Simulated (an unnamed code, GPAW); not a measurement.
# Ballistic transport through a Pb chain with an H atom on top of one atom, from relaxation to T(E)

How well does a Pb chain with an H atom on top of one atom conduct once its atoms have relaxed, and how much do cheaper levels lose?

Program: GPAW 26.7.0 and the unnamed code. Level of theory: unnamed-code plane waves; relaxation of the junction with the lead ends held; PAW set soft_1, in the first sound run; inputs show where later runs differ. Results are calculated unless marked as measured.

Report form: the programs' logs are mostly left out.

## (1) Set-up

The cell holds 14 atoms: 13 Pb and 1 H. Cell: a = 9.000 Å, b = 9.000 Å, c = 37.700 Å, α = 90.0°, β = 90.0°, γ = 90.0°. Regions: left lead, 6 atoms (6 Pb); channel, 2 atoms (1 Pb and 1 H); right lead, 6 atoms (6 Pb). Vacuum lies along a and b. The structure is stacked along c, and the current runs across the ab planes.

## (2) Relaxation

Transmission follows bond lengths closely, so the atoms between the held lead ends are relaxed first, from a slightly shaken start that lets symmetry break.

input.yaml reads:

```yaml
crystal:
  lattice:
    - [9.0, 0.0, 0.0]
    - [0.0, 9.0, 0.0]
    - [0.0, 0.0, 37.7]
  atoms:
    - { symbol: Pb, position: [0.5, 0.5, 0.0384615385] }
    - { symbol: Pb, position: [0.5, 0.5, 0.1153846154] }
    - { symbol: Pb, position: [0.5, 0.5, 0.1923076923] }
    - { symbol: Pb, position: [0.5, 0.5, 0.2692307692] }
    - { symbol: Pb, position: [0.5023183992, 0.4967350861, 0.3449017318] }
    - { symbol: Pb, position: [0.4902500981, 0.4988225595, 0.4240697133] }
    - { symbol: Pb, position: [0.5001102421, 0.5017061468, 0.5008142479] }
    - { symbol: H, position: [0.6746484028, 0.5088409557, 0.499302195] }
    - { symbol: Pb, position: [0.5012451769, 0.5091319361, 0.5768321599] }
    - { symbol: Pb, position: [0.5003809817, 0.4982937349, 0.6541123553] }
    - { symbol: Pb, position: [0.5, 0.5, 0.7307692308] }
    - { symbol: Pb, position: [0.5, 0.5, 0.8076923077] }
    - { symbol: Pb, position: [0.5, 0.5, 0.8846153846] }
    - { symbol: Pb, position: [0.5, 0.5, 0.9615384615] }
kpoints:
  mp_grid: { grid: [1, 1, 2] }
hamiltonian:
  xc: pbe
  pseudopotentials: { kind: paw, paw: { folder: soft_1 } }
scf:
  occupations: { method: fermi_dirac, width: 0.1 }
relax:
  f_tol: 0.03
  max_steps: 80
  constraints: [{ sites: [0, 1, 2, 3, 10, 11, 12, 13] }]
```

Run with:

```
> dft run input.yaml --threads 4 --pin off --max-ram 8192MiB --backend cpu --events-out ev --progress --plain --runs-dir out
```

Wall time 2.3 min (4 threads of Intel Xeon Platinum 8375C at 2.90GHz (Ice Lake), shared host); peak memory 3.5 GiB; 8.5 min of CPU time.

Step by step:

```csv
step,energy less that of the first step (eV),largest force component (eV/Å)
1,0.0000,4.4450
2,-0.6199,0.4055
3,-0.6480,0.1167
4,-0.6907,0.1464
5,-0.7379,0.1716
6,-0.7900,0.1020
7,-0.8083,0.0469
8,-0.8268,0.0670
9,-0.8472,0.0960
10,-0.8625,0.2698
11,-0.8782,0.0570
12,-0.8845,0.0222
13,-0.8898,0.0817
14,-0.8918,0.0455
15,-0.8925,0.0101
16,-0.8925,0.0258
```

The atoms that moved most (Å):

```csv
atom,dx,dy,dz,length
Pb5,-1.048,-0.101,-0.054,1.054
Pb10,-1.006,-0.166,0.083,1.023
Pb7,-0.441,-0.088,-0.043,0.452
Pb6,0.186,0.024,-0.289,0.345
Pb9,0.076,-0.087,0.234,0.261
H8,-0.153,0.143,0.034,0.213
```

The relaxed structure:

```cif
data_structure
_symmetry_space_group_name_H-M 'P 1'
_symmetry_Int_Tables_number 1
_cell_length_a 9.0000
_cell_length_b 9.0000
_cell_length_c 37.7000
_cell_angle_alpha 90.000
_cell_angle_beta 90.000
_cell_angle_gamma 90.000
_cell_volume 3053.70
loop_
_atom_site_label
_atom_site_type_symbol
_atom_site_fract_x
_atom_site_fract_y
_atom_site_fract_z
_atom_site_occupancy
Pb1 Pb 0.50000 0.50000 0.03846 1
Pb2 Pb 0.50000 0.50000 0.11538 1
Pb3 Pb 0.50000 0.50000 0.19231 1
Pb4 Pb 0.50000 0.50000 0.26923 1
Pb5 Pb 0.38589 0.48552 0.34347 1
Pb6 Pb 0.51095 0.50153 0.41640 1
Pb7 Pb 0.45110 0.49194 0.49969 1
H8 H 0.65760 0.52477 0.50020 1
Pb9 Pb 0.50967 0.49948 0.58304 1
Pb10 Pb 0.38855 0.47984 0.65630 1
Pb11 Pb 0.50000 0.50000 0.73077 1
Pb12 Pb 0.50000 0.50000 0.80769 1
Pb13 Pb 0.50000 0.50000 0.88462 1
Pb14 Pb 0.50000 0.50000 0.96154 1
```

This step gave:

| Item | Value |
| --- | --- |
| free energy | -154814.3427 eV |
| smearing term TS | 0.5464 eV |
| symmetry operations | 1 |

The relaxation lowered the energy of the cell by 0.893 eV.

## (3) Plane waves, PBE

A plane-wave run comes first: its basis does not favour the atoms, so it serves as the reference for the orbital bases.

This step: unnamed-code plane waves; Landauer transmission by layers, zero bias; PAW set soft_1 (unnamed code).

input.yaml reads:

```yaml
crystal:
  lattice:
    - [9.0, 0.0, 0.0]
    - [0.0, 9.0, 0.0]
    - [0.0, 0.0, 37.7]
  atoms:
    - { symbol: Pb, position: [0.5, 0.5, 0.0384615385] }
    - { symbol: Pb, position: [0.5, 0.5, 0.1153846154] }
    - { symbol: Pb, position: [0.5, 0.5, 0.1923076923] }
    - { symbol: Pb, position: [0.5, 0.5, 0.2692307692] }
    - { symbol: Pb, position: [0.385889772, 0.4855199268, 0.3434677718] }
    - { symbol: Pb, position: [0.5109459422, 0.5015261033, 0.4163958469] }
    - { symbol: Pb, position: [0.4511001795, 0.491943653, 0.4996860252] }
    - { symbol: H, position: [0.6575967378, 0.5247691848, 0.5001976176] }
    - { symbol: Pb, position: [0.5096745402, 0.4994786112, 0.5830409112] }
    - { symbol: Pb, position: [0.3885508447, 0.4798351107, 0.6563033492] }
    - { symbol: Pb, position: [0.5, 0.5, 0.7307692308] }
    - { symbol: Pb, position: [0.5, 0.5, 0.8076923077] }
    - { symbol: Pb, position: [0.5, 0.5, 0.8846153846] }
    - { symbol: Pb, position: [0.5, 0.5, 0.9615384615] }
kpoints:
  mp_grid: { grid: [1, 1, 2] }
hamiltonian:
  xc: pbe
  pseudopotentials: { kind: paw, paw: { folder: soft_1 } }
scf:
  occupations: { method: fermi_dirac, width: 0.1 }
output:
  transmission:
    leads: [[0, 1]]
    e_range: [-2, 2]
    de: 0.025
    kmesh: [1, 1]
    reduced_basis: true
  write_potential: true
  write_density: true
  volumetric_format: npy
  elf: true
```

Elapsed: 67 s, on 4 threads; peak memory 3.5 GiB.

Numbers from this step:

```yaml
free_energy: -154814.3426 eV
lead_level: 0 eV from the Fermi level
transmission_at_the_fermi_level_one_spin: 1.885
open_channels_of_the_lead_at_the_fermi_level_one_spin: 3
step_of_the_potential_along_the_lead: 28.8 meV
offset_of_the_lead: 0 Å
filling_of_the_lead_less_its_bulk_value_in_size: 6.1 meV
conductance: 1.883 G₀
```

One spin. Table of transmission, zone mean by energy, zero at the Fermi level:

energy (eV), transmission, zone mean and a bar:
```
   -2.000       0.12 
   -1.900       0.19 #
   -1.800       0.29 ###
   -1.700       0.45 #####
   -1.600       0.71 #########
   -1.500       0.96 #############
   -1.450       1.00 ##############
   -1.400       0.95 #############
   -1.300       0.71 #########
   -1.200       0.48 ######
   -1.100       0.34 ###
   -1.000       0.26 ##
   -0.900       0.23 ##
   -0.800       0.30 ###
   -0.700       1.02 ##############
   -0.600       1.22 #################
   -0.500       1.58 #######################
   -0.400       1.80 ###########################
   -0.300       1.86 ###########################
   -0.200       1.88 ############################
   -0.100       1.89 ############################
    0.000       1.89 ############################
    0.100       1.87 ############################
    0.200       1.84 ###########################
    0.300       1.83 ###########################
    0.400       1.84 ###########################
    0.500       1.87 ############################
    0.600       1.92 ############################
    0.700       1.96 #############################
    0.800       1.99 #############################
    0.900       2.01 ##############################
    1.000       2.02 ##############################
    1.100       2.02 ##############################
    1.200       2.02 ##############################
    1.300       2.01 ##############################
    1.400       2.01 ##############################
    1.500       2.00 ##############################
    1.600       1.99 #############################
    1.700       1.98 #############################
    1.800       1.95 #############################
    1.900       1.90 ############################
    2.000       1.80 ###########################
```

One spin. Open channels, zone mean against energy, zero at the Fermi level:

```csv
energy (eV),"open channels, zone mean"
-2.000,1
-1.800,1
-1.600,1
-1.400,1
-1.200,1
-1.000,1
-0.800,1
-0.600,3
-0.400,3
-0.200,3
0.000,3
0.200,3
0.400,3
0.600,3
0.800,3
1.000,3
1.200,3
1.400,3
1.600,3
1.800,3
2.000,3
```

Crystal 0, spin -, k parallel (0, 0); distinct values, listed up to 1.5 1/Å. The Im kz of the slowest decaying states by energy, zero at the Fermi level:

```csv
energy (eV),decay 1 (Å⁻¹),decay 2 (Å⁻¹),decay 3 (Å⁻¹),decay 4 (Å⁻¹)
-2.000,0.513,0.513,1.16,1.29
-1.800,0.473,0.474,1.13,1.27
-1.600,0.430,0.430,1.11,1.25
-1.400,0.380,0.380,1.08,1.22
-1.200,0.322,0.322,1.06,1.20
-1.000,0.249,0.249,1.03,1.18
-0.800,0.140,0.141,1.01,1.16
-0.600,0.980,1.13,1.19,1.19
-0.400,0.951,1.11,1.18,1.18
-0.200,0.923,1.08,1.16,1.16
0.000,0.893,1.06,1.14,1.14
0.200,0.862,1.03,1.12,1.12
0.400,0.830,1.01,1.10,1.10
0.600,0.797,0.981,1.07,1.07
0.800,0.762,0.953,1.05,1.05
1.000,0.726,0.924,1.03,1.03
1.200,0.688,0.895,1.01,1.01
1.400,0.647,0.864,0.984,0.984
1.600,0.604,0.833,0.960,0.960
1.800,0.558,0.800,0.935,0.935
2.000,0.507,0.766,0.910,0.910
```

Crystal 0, spin -, k parallel (0, 0). The Re kz of states that move upwards by energy, zero at the Fermi level:

```csv
energy (eV),channel 1 (Å⁻¹),channel 2 (Å⁻¹),channel 3 (Å⁻¹)
-2.000,-0.985,-,-
-1.900,-0.972,-,-
-1.800,-0.959,-,-
-1.700,-0.947,-,-
-1.600,-0.936,-,-
-1.500,-0.925,-,-
-1.400,-0.914,-,-
-1.300,-0.904,-,-
-1.200,-0.894,-,-
-1.100,-0.885,-,-
-1.000,-0.876,-,-
-0.900,-0.866,-,-
-0.800,-0.857,-,-
-0.700,-0.848,0.0409,0.0425
-0.600,-0.840,0.153,0.153
-0.500,-0.831,0.213,0.213
-0.400,-0.823,0.259,0.260
-0.300,-0.814,0.299,0.299
-0.200,-0.806,0.335,0.335
-0.100,-0.798,0.367,0.367
0.000,-0.790,0.397,0.397
0.100,-0.781,0.425,0.425
0.200,-0.773,0.452,0.452
0.300,-0.766,0.477,0.477
0.400,-0.758,0.501,0.502
0.500,-0.750,0.525,0.525
0.600,-0.742,0.548,0.548
0.700,-0.734,0.570,0.570
0.800,-0.727,0.591,0.591
0.900,-0.719,0.612,0.612
1.000,-0.712,0.633,0.633
1.100,-0.704,0.653,0.653
1.200,-0.697,0.673,0.673
1.300,-0.689,0.692,0.692
1.400,-0.682,0.712,0.712
1.500,-0.675,0.731,0.731
1.600,-0.667,0.750,0.750
1.700,-0.660,0.769,0.769
1.800,-0.653,0.788,0.788
1.900,-0.646,0.807,0.808
2.000,-0.638,0.827,0.827
```

The electrostatic potential energy of an electron (with the applied field's), less the Fermi level, planar mean oscillates, so the rows of the table below give means over windows of 2.8 Å about each position, cut where the curve ends. Its maxima inside the range that stand out by 2 % of the span (Å: eV): 2.9: 3.86, 5.7: 3.86, 8.7: 3.83, 11.5: 3.71, 14.3: 3.64, 17.4: 3.82, 20.3: 3.83, 23.4: 3.65, 26.2: 3.71, 29.0: 3.83, 32.0: 3.86, 34.8: 3.86. Its minima: 1.5: 1.99, 4.4: 2.00, 7.2: 1.99, 10.2: 1.91, 13.0: 1.88, 15.8: 1.78, 18.9: 1.70, 21.9: 1.78, 24.7: 1.88, 27.5: 1.91, 30.5: 1.99, 33.3: 2.00, 36.2: 1.99.

Table of electrostatic potential energy of an electron (with the applied field's), less the Fermi level, planar mean by z; means over each step:

z (Å), electrostatic potential energy of an electron (with the applied field's), less the Fermi level, planar mean (eV) and a bar from the least value:
```
     1.40       2.90 #######################
     4.20       2.90 #######################
     7.00       2.90 #######################
     9.80       2.84 ################
    12.60       2.78 #########
    15.40       2.70 
    18.20       2.84 ################
    21.00       2.92 #########################
    23.80       2.73 ###
    26.60       2.80 ############
    29.40       2.93 ##########################
    32.20       2.96 ##############################
    35.00       2.96 ##############################
```

The valence density, planar mean oscillates, so the rows of the table below give means over windows of 2.87 Å about each position, cut where the curve ends. Its maxima inside the range that stand out by 2 % of the span (Å: e/Å³): 1.5: 0.135, 4.4: 0.134, 7.2: 0.135, 10.2: 0.135, 13.0: 0.135, 15.8: 0.134, 18.9: 0.149, 21.9: 0.134, 24.7: 0.135, 27.5: 0.135, 30.5: 0.135, 33.3: 0.134, 36.2: 0.135. Its minima: 2.9: 0.0145, 5.7: 0.0144, 8.7: 0.0145, 11.5: 0.0163, 14.3: 0.0173, 17.2: 0.0108, 20.5: 0.0109, 23.4: 0.0172, 26.2: 0.0161, 29.0: 0.0145, 32.0: 0.0144, 34.8: 0.0145.

The valence density, planar mean by z; means over each step:

z (Å), valence density, planar mean (e/Å³) and a bar from the least value:
```
     1.44      0.060 #########
     4.30      0.060 #########
     7.17      0.060 #########
    10.04      0.060 ##########
    12.91      0.061 ##############
    15.78      0.060 ######
    18.65      0.064 ##############################
    21.52      0.059 
    24.39      0.061 ###############
    27.26      0.060 ###########
    30.13      0.060 #########
    33.00      0.060 #########
    35.88      0.060 ########
```

ELF in the ca plane at fractional y = 0.480, with atoms of Pb within 0.2 Å of it. It is the smooth field of the valence electrons, not physical close to the nuclei.

Ten even steps from '0' (0.00) to '9' (1.00), each cell a mean:
```
00000000000000000000000000000000000000000000
00000000000000000000001000000000000000000000
00000000000000000000145420000000000000000000
00000000000000000001478851000000000000000000
10000000000000000002799973000000000000000000
21100000001111110003899984000011111000000011
32110000112223221004999995001223222110001112
43221111123334332104999995102333333211111223
44322222233444443213799973113444443322222234
44432222334444444312455542124444444332222334
44333233333421134322333332234311243333333334
33333333333410024333321233234200143333333333
33333333333331133333310133334311233333333333
33333102333333443333310134333443333332013333
33342001333233333344432344433333323331002433
33443102444222222234455544322222223442113443
23444444444211111134566654321111124444444443
23444444443211000123566653210001123444444443
12344444433210000011344432100000122344444432
11233433322100000000122210000000012233333321
01122222211000000000000000000000001112222111
00011111100000000000000000000000000001111000
00000000000000000000000000000000000000000000
00000000000000000000000000000000000000000000
```
Columns run along c (16.0 Å, from fractional 0.29 to 0.71 of the cell), rows up along a (9.0 Å). Atoms in or near the plane, at fractional coordinates: Pb at (0.34, 0.39), Pb at (0.42, 0.51), Pb at (0.50, 0.45), Pb at (0.58, 0.51), Pb at (0.66, 0.39).

Valence density in the ca plane at fractional y = 0.480, with atoms of Pb within 0.2 Å of it. It is the smooth field of the valence electrons, not physical close to the nuclei.

Ten steps, logarithmic in the rise over the least value, from '0' (0.0 e/Å³) to '9' (7.4 e/Å³), each cell a mean:
```
00000000000000000000000000000000000000000000
00000000000000000000000000000000000000000000
00000000000000000000000000000000000000000000
00000000000000000000000000000000000000000000
00000000000000000000000000000000000000000000
00000000000000000000011100000000000000000000
00000000000000000000122210000000000000000000
10000000000111110001234321000111110000000000
21100000001234332111234421112334321000000001
42111001112467653211234321123567642111111112
64211121123589874222356542224789853212221123
74323443323689985323578763235899863233443224
64335676433578874334799974334789853346775334
53347898643456653224799974223567643368997533
32357999642233332123578753212333322468998532
22247898632111111112345432111111112358987422
11235676421100000001122221000000011245665321
00123343210000000000011100000000000123332210
00011111100000000000000000000000000011111100
00000000000000000000000000000000000000000000
00000000000000000000000000000000000000000000
00000000000000000000000000000000000000000000
00000000000000000000000000000000000000000000
00000000000000000000000000000000000000000000
```
Columns run along c (16.0 Å, from fractional 0.29 to 0.71 of the cell), rows up along a (9.0 Å). Atoms in or near the plane, at fractional coordinates: Pb at (0.34, 0.39), Pb at (0.42, 0.51), Pb at (0.50, 0.45), Pb at (0.58, 0.51), Pb at (0.66, 0.39).

Electrostatic potential energy in the ca plane at fractional y = 0.480, with atoms of Pb within 0.2 Å of it. With pseudopotentials it is smooth inside the atoms' cores, unlike the true potential.

Ten even steps from '0' (-43 eV) to '9' (2 eV), each cell a mean:
```
99999999999999999999999999999999999999999999
99999999999999999999999999999999999999999999
99999999999999999999999999999999999999999999
99999999999999999999999999999999999999999999
99999999999999999999999999999999999999999999
99999999999999999999999999999999999999999999
99999999999999999999999999999999999999999999
99999999999998999999987899999999999999999999
89999999999876788999987899999877789999999999
68999999998731147999988899997411378999999998
27999999998400005898743478985000048999889997
06888667888200004887300037884001027887667887
16874112688400005886101016885000047862014787
47861000378731147986101016897411368730000588
88850010178877788998400048998876788720100488
99861000379998999999864579999988999830000689
99985113689999999999988899999999999873115899
99998777899999999999999999999999999988778999
99999999999999999999999999999999999999999999
99999999999999999999999999999999999999999999
99999999999999999999999999999999999999999999
99999999999999999999999999999999999999999999
99999999999999999999999999999999999999999999
99999999999999999999999999999999999999999999
```
Columns run along c (16.0 Å, from fractional 0.29 to 0.71 of the cell; values clipped at the 3rd and 97th percentile), rows up along a (9.0 Å). Atoms in or near the plane, at fractional coordinates: Pb at (0.34, 0.39), Pb at (0.42, 0.51), Pb at (0.50, 0.45), Pb at (0.58, 0.51), Pb at (0.66, 0.39).

T at the Fermi level is 1.89; the potential still steps by 28.8 meV from one lead period to the next, more than the program accepts for a lead, so the cell is too short for a firm reference, and the program's own error estimates apply.

(Part 1 of 3 ends here.)

[Logs are printed without paths, hosts, clocks, repeated set-up lines and the standing remarks that a program may print on its own settings, such as how far it seeks lower states.]

[Hosts, paths, dates, database ids (printed as entryN), source tags and the programs' standing remarks are cut or masked in the printed files.]
